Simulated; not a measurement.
Records of electronic-structure calculations. Some values are withheld and marked by numbers in brackets.

## Si(111) with Br on 50 % of the top atoms and H on the rest: bands and core levels

The cell holds 32 atoms: 2 Br, 6 H and 24 Si. Cell: a = 7.679 Å, b = 7.679 Å, c = 24.774 Å, α = 90.0°, β = 90.0°, γ = 60.0°. It derives from Si. How the cell was made: terminated face; group: Br; share of top atoms: 0.5; rest: H; oxygen in back bonds: 0; lower face: H.; then relaxed. Regions: ad, 4 atoms (2 Br and 2 H); L1, 4 atoms (4 Si); L2, 4 atoms (4 Si); L3, 4 atoms (4 Si); mid, 4 atoms (4 Si); rest, 12 atoms (8 Si and 4 H). Vacuum lies along c.

```yaml
method: DFT, PBE, plane-wave PAW, default files, scalar-relativistic
program: unnamed code
settings_of_one_run: cutoff 420 eV, 3×3×1 k-mesh, Fermi-Dirac occupations, smearing width 0.02 eV, photon energies (21.2, 60, 1486.7, 8047.8, 9251.7) eV, gaussian fwhm 0.15 eV, lorentzian fwhm at zero 0.2 eV, lorentzian slope 0.08 eV per eV, sample temperature 300 K, light unpolarised, analyser angle 45 deg from the beam (unpolarised) or the polarisation (linear), emission gaussian fwhm 0.3 eV, emission angle 75 deg from the normal, DOS method Gaussian, spectral half width 0.05 eV, supercell matrix ([2, 0, 0], [0, 2, 0], [0, 0, 1]), paw, dipole on, PAW set soft 2
cost: 3 runs, 11 min in all on 4 threads of Arm Neoverse V1, shared host (the runs of this entry)
notes: The program’s warnings: xc potential rough in thin density. The affinity uses the Kohn–Sham gap, which is too small, so the true affinity is lower and the true ionisation potential usually higher.
ionisation_potential: 5.32 eV (upper face; lower face 4.65 eV)
electron_affinity_kohn_sham: [1]
si_core_shifts_among_the_listed_atoms_from_the_last_listed_one: +0.00 to +0.64 eV
```

**Question.** What are the withheld values?

[1] electron affinity (Kohn–Sham) (Si12H3Br): 4.25 eV (slab's lowest empty level against the upper vacuum). The valence top of Si(111) with Br on 50 % of the top atoms and H on the rest lies 5.32 eV (upper face; lower face 4.65 eV) below the vacuum and the lowest empty level 4.25 eV below the vacuum of the upper face.

[Logs are printed without paths, hosts, clocks, repeated set-up lines and the standing remarks that a program may print on its own settings, such as how far it seeks lower states.]

[Hosts, paths, dates, database ids (printed as entryN), source tags and the programs' standing remarks are cut or masked in the printed files.]

[Maps of the electrostatic potential energy from the program leave out the sawtooth potential of an applied field or a dipole correction, so their vacuum need not be flat; work functions include it.]
